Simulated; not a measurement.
# Gaps and forces of random alloy of the monoclinic HfO2-TiO2 line, x = 0.5 (96 atoms) up the ladder of functionals

Wanted: a ladder of functionals for random alloy of the monoclinic HfO2-TiO2 line, x = 0.5 (96 atoms) at one geometry.

Program: an electronic-structure code. Level of theory: Kohn-Sham DFT, PBE, PAW (set soft_2), plane waves. Results are calculated unless marked as measured.

**1. Starting point**

The cell holds 96 atoms: 16 Ti, 16 Hf and 64 O. Its edges and angles: a = 10.023 Å, b = 10.120 Å, c = 10.374 Å, α = 90.0°, β = 99.6°, γ = 90.0°. It derives from HfO2 (monoclinic HfO2-TiO2) and TiO2, repeated 2×2×2. Monoclinic HfO2-TiO2: 96 atoms, 16 of 32 Hf sites given to Ti at random, cell and internal coordinates interpolated linearly between the end members (Vegard's rule); not relaxed, displaced by a Gaussian of 0.02 Å. Lattice constants are starting values near those of PBE.

What the set-up can't give: The host structure and its lattice constant were typed by rule, without a check against the phase diagram. Only the Γ point is sampled, in a cell whose shortest periodic width is 10 Å. Spin–orbit coupling is left out, which matters for the levels of the heavy elements.

**2. Plane-wave single point**

This run is the reference for what follows, at a cutoff of 420 eV.

input.yaml reads:

```yaml
crystal:
  lattice:
    - [10.023, 0.0, 0.0]
    - [0.0, 10.1205, 0.0]
    - [-1.73006, 0.0, 10.22872]
  atoms:
    - { symbol: Ti, position: [0.14081, 0.01864, 0.10297] }
    - { symbol: Hf, position: [0.35933, 0.27156, 0.1415] }
    - { symbol: Hf, position: [0.36584, 0.47865, 0.39662] }
    - { symbol: Hf, position: [0.13656, 0.23304, 0.34997] }
    - { symbol: O, position: [0.03674, 0.16524, 0.17572] }
    - { symbol: O, position: [0.46051, 0.41566, 0.07478] }
    - { symbol: O, position: [0.46271, 0.33515, 0.32435] }
    - { symbol: O, position: [0.03945, 0.08578, 0.42448] }
    - { symbol: O, position: [0.22626, 0.37765, 0.23976] }
    - { symbol: O, position: [0.27381, 0.12847, 0.01104] }
    - { symbol: O, position: [0.27389, 0.12022, 0.25866] }
    - { symbol: O, position: [0.22281, 0.36967, 0.48998] }
    - { symbol: Ti, position: [0.13608, 0.02031, 0.60725] }
    - { symbol: Hf, position: [0.36343, 0.26947, 0.64426] }
    - { symbol: Hf, position: [0.36078, 0.48349, 0.8961] }
    - { symbol: Hf, position: [0.13719, 0.23053, 0.85811] }
    - { symbol: O, position: [0.03734, 0.16722, 0.67409] }
    - { symbol: O, position: [0.46218, 0.41374, 0.57582] }
    - { symbol: O, position: [0.46287, 0.33516, 0.82814] }
    - { symbol: O, position: [0.03916, 0.08456, 0.92523] }
    - { symbol: O, position: [0.22317, 0.38148, 0.741] }
    - { symbol: O, position: [0.27488, 0.12997, 0.50985] }
    - { symbol: O, position: [0.2785, 0.124, 0.76427] }
    - { symbol: O, position: [0.22154, 0.36815, 0.98901] }
    - { symbol: Hf, position: [0.13818, 0.52158, 0.10462] }
    - { symbol: Hf, position: [0.35849, 0.76924, 0.14762] }
    - { symbol: Ti, position: [0.36263, 0.98166, 0.39557] }
    - { symbol: Ti, position: [0.13749, 0.73052, 0.3548] }
    - { symbol: O, position: [0.03717, 0.66624, 0.17219] }
    - { symbol: O, position: [0.46413, 0.91624, 0.07871] }
    - { symbol: O, position: [0.46527, 0.83437, 0.32577] }
    - { symbol: O, position: [0.03575, 0.58484, 0.42365] }
    - { symbol: O, position: [0.2236, 0.87909, 0.23879] }
    - { symbol: O, position: [0.27731, 0.62812, 0.01239] }
    - { symbol: O, position: [0.27594, 0.62217, 0.25786] }
    - { symbol: O, position: [0.22452, 0.87246, 0.48814] }
    - { symbol: Hf, position: [0.13676, 0.51991, 0.60132] }
    - { symbol: Ti, position: [0.36259, 0.77152, 0.64432] }
    - { symbol: Hf, position: [0.36294, 0.97756, 0.89592] }
    - { symbol: Hf, position: [0.13466, 0.73237, 0.8548] }
    - { symbol: O, position: [0.03738, 0.66447, 0.67599] }
    - { symbol: O, position: [0.46734, 0.91233, 0.57892] }
    - { symbol: O, position: [0.46584, 0.83467, 0.82416] }
    - { symbol: O, position: [0.03852, 0.58364, 0.92232] }
    - { symbol: O, position: [0.22231, 0.88009, 0.74155] }
    - { symbol: O, position: [0.27387, 0.63003, 0.50776] }
    - { symbol: O, position: [0.27704, 0.62109, 0.75964] }
    - { symbol: O, position: [0.22455, 0.87272, 0.99147] }
    - { symbol: Hf, position: [0.63883, 0.02012, 0.10415] }
    - { symbol: Ti, position: [0.86371, 0.27031, 0.14733] }
    - { symbol: Ti, position: [0.86198, 0.47534, 0.39803] }
    - { symbol: Ti, position: [0.64208, 0.23102, 0.3538] }
    - { symbol: O, position: [0.53673, 0.16576, 0.17353] }
    - { symbol: O, position: [0.96042, 0.41498, 0.07455] }
    - { symbol: O, position: [0.96366, 0.33341, 0.32747] }
    - { symbol: O, position: [0.53672, 0.08595, 0.42392] }
    - { symbol: O, position: [0.72865, 0.37525, 0.23874] }
    - { symbol: O, position: [0.77721, 0.134, 0.00951] }
    - { symbol: O, position: [0.77604, 0.12055, 0.2626] }
    - { symbol: O, position: [0.72382, 0.37234, 0.48937] }
    - { symbol: Hf, position: [0.63538, 0.02047, 0.60498] }
    - { symbol: Ti, position: [0.86462, 0.26963, 0.64479] }
    - { symbol: Ti, position: [0.86347, 0.48063, 0.89655] }
    - { symbol: Hf, position: [0.63773, 0.23244, 0.85472] }
    - { symbol: O, position: [0.54102, 0.1682, 0.67479] }
    - { symbol: O, position: [0.95989, 0.41719, 0.57732] }
    - { symbol: O, position: [0.96448, 0.33606, 0.82572] }
    - { symbol: O, position: [0.5393, 0.08289, 0.92732] }
    - { symbol: O, position: [0.72129, 0.37552, 0.73677] }
    - { symbol: O, position: [0.77438, 0.12679, 0.51382] }
    - { symbol: O, position: [0.77522, 0.11835, 0.76218] }
    - { symbol: O, position: [0.72363, 0.36856, 0.99171] }
    - { symbol: Ti, position: [0.63947, 0.51899, 0.10675] }
    - { symbol: Ti, position: [0.86268, 0.77305, 0.14698] }
    - { symbol: Hf, position: [0.86495, 0.98037, 0.39362] }
    - { symbol: Ti, position: [0.64257, 0.72907, 0.35361] }
    - { symbol: O, position: [0.53568, 0.6656, 0.17397] }
    - { symbol: O, position: [0.96401, 0.91731, 0.08] }
    [... 12 atom lines left out ...]
    - { symbol: O, position: [0.96492, 0.83705, 0.82798] }
    - { symbol: O, position: [0.53847, 0.58227, 0.9218] }
    - { symbol: O, position: [0.72154, 0.88144, 0.7395] }
    - { symbol: O, position: [0.77815, 0.62745, 0.50914] }
    - { symbol: O, position: [0.77571, 0.62282, 0.76012] }
    - { symbol: O, position: [0.72498, 0.87103, 0.99035] }
kpoints:
  mp_grid: { grid: [1, 1, 1] }
hamiltonian:
  xc: pbe
scf:
  occupations: { method: gaussian, width: 0.05 }
output:
  forces: true
  stress: true
  populations: true
  dos:
    method: { smearing: { sigma: 0.08 } }
    de: 0.1
    projected: { site_lists: { Hf: [Hf], O: [O], Ti: [Ti] } }
  eigenvalues: true
  write_density: true
  write_potential: true
  volumetric_format: npy
```

Started as:

```sh
dft run input.yaml --threads 4 --pin off --max-ram 8192MiB --backend cpu --events-out ev --progress --plain --runs-dir out
```

Numbers of over 12 decimals in the logs are rounded to 6 here.

Log:

```text
Engine: dft, x86_64-unknown-linux-gnu
Pseudopotentials: kind: paw
Pseudopotential: Ti, paw, valence charge 12, recommended cutoff 420 eV (normal), Ti.paw
Pseudopotential: Hf, paw, valence charge 26, recommended cutoff 420 eV (normal), Hf.paw
Pseudopotential: O, paw, valence charge 6, recommended cutoff 420 eV (normal), O.paw
Functional definition: PBE
  parameter kappa = 0.804
  parameter beta = 0.066725
  exchange = pbe_x(kappa = kappa, mu = beta*pi^2/3)
  correlation = pbe_c(beta = beta)
Crystal: 96 atoms, lattice volume = 1037.579 Å³
Basis set: ecut = 420 eV, 20281 PW (Γ), exchange–correlation on 144×144×144 points (8 copies of the dense FFT grid, shifted against one another)
Bands: 596, of which v1, the nominal top of the filled ones, is band 496 counted from 1 (495 counted from 0)
Symmetry: 1 space group operations
Space group: P1 (ITA 1), of the structure as read, at distance tolerance 1.0e-4 Å
k-points: 1
Non-local potential: Ti, projectors of the file, l = 0: 3, l = 1: 2, l = 2: 3, l = 3: 1
Non-local potential: Hf, projectors of the file, l = 0: 3, l = 1: 2, l = 2: 2, l = 3: 3
Non-local potential: O, projectors of the file, l = 0: 2, l = 1: 2, l = 2: 1
PAW form: soft (Blöchl's): semilocal exchange-correlation on the pseudo side does not see the compensation charge
PAW one-centre angular grid: Ti, 590 points (default); XC on 64 Gauss nodes
PAW one-centre angular grid: Hf, 590 points (default); XC on 64 Gauss nodes
PAW one-centre angular grid: O, 110 points (default); XC on 64 Gauss nodes
Initial density: superposition of atomic densities (neutral atoms: chi_scale 0, normalization atom), corrected by the library's trained network
Initial wavefunctions: pseudopotential atomic-orbital guess
Functional: x = pbe(κ = 0.804, μ = 0.219515), c = pbe(β = 0.066725)
SCF iter   1: F=—  HF=-327995.635844 eV  |F-HF|=—  |Δ(HF+E_count)|=         —  Δρ=5.83e-3  dr2=3.25e-1  ethr=1.77e-3  ⟨swp⟩=5.0  Hψ=1907  notcnv=0  defer=42
preconditioner: auto → Resta (q_TF=auto, 2.708 Å⁻¹)  ε∞=5.7  [insulator: Δε(μ)=2.116 eV  Ē_g=16.207 eV  σ=0.050 eV  W_gap=1.00  n_scr=344 (ndim 8)  ℏωp=35.1 eV  f_vac=0.053  D(μ)=0.00/eV (n_scr^D=0)  ε∞_Penn≈5.7]
SCF iter   2: F=—  HF=-327995.616514 eV  |F-HF|=—  |Δ(HF+E_count)|=   1.93e-2  Δρ=3.64e-3  dr2=1.06e-1  ethr=3.28e-5  ⟨swp⟩=2.0  Hψ=1050  notcnv=0  defer=88
SCF iter   3: F=—  HF=-327995.608835 eV  |F-HF|=—  |Δ(HF+E_count)|=   7.68e-3  Δρ=1.72e-3  dr2=2.05e-2  ethr=1.06e-5  ⟨swp⟩=2.0  Hψ=712  notcnv=0  defer=88
SCF iter   4: F=—  HF=-327995.612583 eV  |F-HF|=—  |Δ(HF+E_count)|=   3.75e-3  Δρ=7.56e-4  dr2=7.23e-3  ethr=2.06e-6  ⟨swp⟩=2.0  Hψ=700  notcnv=0  defer=88
SCF iter   5: F=—  HF=-327995.612320 eV  |F-HF|=—  |Δ(HF+E_count)|=   2.62e-4  Δρ=1.97e-4  dr2=4.96e-4  ethr=7.28e-7  ⟨swp⟩=2.0  Hψ=697  notcnv=0  defer=88
SCF iter   6: F=—  HF=-327995.612459 eV  |F-HF|=—  |Δ(HF+E_count)|=   1.39e-4  Δρ=1.23e-4  dr2=1.53e-4  ethr=5.00e-8  ⟨swp⟩=2.0  Hψ=833  notcnv=0  defer=88
SCF iter   7: F=—  HF=-327995.612365 eV  |F-HF|=—  |Δ(HF+E_count)|=   9.42e-5  Δρ=4.73e-5  dr2=2.49e-5  ethr=1.54e-8  ⟨swp⟩=2.0  Hψ=860  notcnv=0  defer=88
SCF iter   8: F=—  HF=-327995.614665 eV  |F-HF|=—  |Δ(HF+E_count)|=   2.30e-3  Δρ=2.23e-5  dr2=5.81e-6  ethr=2.51e-9  ⟨swp⟩=2.0  Hψ=1067  notcnv=0  defer=88
SCF iter   9: F=—  HF=-327995.614667 eV  |F-HF|=—  |Δ(HF+E_count)|=   1.40e-6  Δρ=9.99e-6  dr2=1.04e-6  ethr=5.86e-10  ⟨swp⟩=2.0  Hψ=996  notcnv=0  defer=88
SCF iter  10: F=—  HF=-327995.614667 eV  |F-HF|=—  |Δ(HF+E_count)|=   6.49e-7  Δρ=7.25e-6  dr2=6.05e-7  ethr=1.05e-10  ⟨swp⟩=2.0  Hψ=876  notcnv=0  defer=88
SCF iter  11: F=—  HF=-327995.614667 eV  |F-HF|=—  |Δ(HF+E_count)|=   2.38e-8  Δρ=3.68e-6  dr2=1.54e-7  ethr=6.10e-11  ⟨swp⟩=2.0  Hψ=967  notcnv=0  defer=88
SCF iter  12: F=-327995.614667 eV  HF=-327995.614667 eV  |F-HF|=5.36e-9  |Δ(HF+E_count)|=   1.63e-9  Δρ=1.17e-6  dr2=1.48e-8  ethr=1.01e-11  ⟨swp⟩=13.0  Hψ=3870  notcnv=0
SCF 1 converged in 12 iterations: F = -327995.614667 eV  dr2 = 1.48e-8
  greatest PAW one-centre occupation: 0.999 electrons in one spin orbital (limit 2), on the Ti atom at site 50 (counted from 0), in its partial waves of l = 0
SCF converged after 12 iterations
Free energy (F): -327995.614667 eV
Harris-Foulkes:  -327995.614667 eV  (|F-HF|=5.36e-9)
Internal energy: -327995.614667 eV  (E = F + TS)
E sigma→0 (E₀):  -327995.614667 eV
Fermi energy:    13.097399 eV
--- Per-component energies (eV) ---
  E_band       = -3095.374311
  E_kinetic    = 22340.542314
  E_local      = -135498.956102  (includes V_loc(G=0)·N_el)
  E_nonlocal   = -16757.208345
  E_hartree    = 60643.356495
  E_xc         = -11114.549209
  E_vxc        = -12279.604633  (∫ρ·V_xc dr)
  E_paw        = -137685.854156  (= ΣΔE_a)
  E_vpaw       = 17812.993964  (= ΣTr[D̂ρ^β])
  E_aug_tail   = 0.159861  (compensation charges beyond the density's cutoff)
  E_ewald      = -109923.105526
  E_smearing   = -0.000000  (= −TS)
  E_closure    = -0.000000  (closes the sum)
  Σ components = -327995.614667   (vs F -327995.614667, Δ=0.00e0)
--- Forces (eV/Å), atoms counted from 1 ---
  atom   1  Ti    -0.54826641     0.65183101     0.38815842
  atom   2  Hf     0.41005873    -0.93454898     0.93928008
  atom   3  Hf    -1.33820084     0.34611281    -0.56180725
  atom   4  Hf     1.16730215    -0.93224574     1.37854315
  atom   5  O     -0.95494849    -0.49571138    -1.89490651
  atom   6  O      2.37176103     1.43582476     0.77425638
  atom   7  O      2.31753539    -1.43243097     0.51485069
  atom   8  O     -0.49378935    -0.99902415     0.99036411
  atom   9  O     -0.65496296     0.44921723    -0.28513989
  atom  10  O     -0.09599454    -0.95176524     0.43035765
  atom  11  O      0.63991267    -1.40068670     0.28487161
  atom  12  O     -0.17289879     0.48136763    -0.01586375
  atom  13  Ti    -0.04914568     0.77089142    -0.70265537
  atom  14  Hf    -1.18237418    -0.52119927     0.69835314
[...]
atom  95  O     -0.09479954    -0.09811258     0.35849480
  atom  96  O     -0.19682372    -1.28616714    -0.36253365
  max |Σ_I F_I| component: 2.98e-5 eV/Å
--- Stress (GPa, compression-positive) ---
        3.198505      -0.067959       0.583777
       -0.067959       3.307302       0.139110
        0.583778       0.139110       4.156039
  P = ⅓ Tr σ = 3.5539 GPa (35.539 kbar)
--- Band table (eV) ---
  k-point 0: bands = ["-48.1256", "-48.0562", "-48.0501", "-48.0420", [... 580 levels ...], "17.9336", "18.0341", "18.0554", "18.0637", "18.1186", "18.1926", "18.2325", "18.2597", "18.2856", "18.3288", "18.3753", "18.4075"]
--- Löwdin populations: 96 sites ---
  site symbol       q [e]
     0     Ti     10.5900
     1     Hf     24.6400
     2     Hf     24.6458
[...]
95      O      6.6789
  spilling = 0.002863 (of n_electrons = 992.000000)
```

It took 18 s on 4 threads of Intel Xeon 6975P-C (Granite Rapids), shared host; peak memory 1.9 GiB.

Reading the cycles: dr2 is the Hartree energy of the density residual (eV), the measure of convergence; HF is the Harris–Foulkes estimate of the energy, which meets the free energy F at convergence.

The run gave:

| Quantity | Value |
| --- | --- |
| free energy | -327995.6147 eV |
| free energy per atom | -3416.6210 eV/atom |
| SCF cycles | 12 |
| pressure | 3.554 GPa |
| r.m.s. force component | 0.8418 eV/Å |
| longest force | 2.96 eV/Å |
| Fermi energy | 13.1 eV |
| gap (highest filled to lowest empty level) | 2.095 eV |
| spilling of the projection | 0.002863 |

The r.m.s. force component of 0.84 eV/Å and the pressure of 3.6 GPa set the scale for the differences below.

(Continued in part 2 of 3.)

[Logs are printed without paths, hosts, clocks, repeated set-up lines and the standing remarks that a program may print on its own settings, such as how far it seeks lower states.]

[Hosts, paths, dates, database ids (printed as entryN), source tags and the programs' standing remarks are cut or masked in the printed files.]
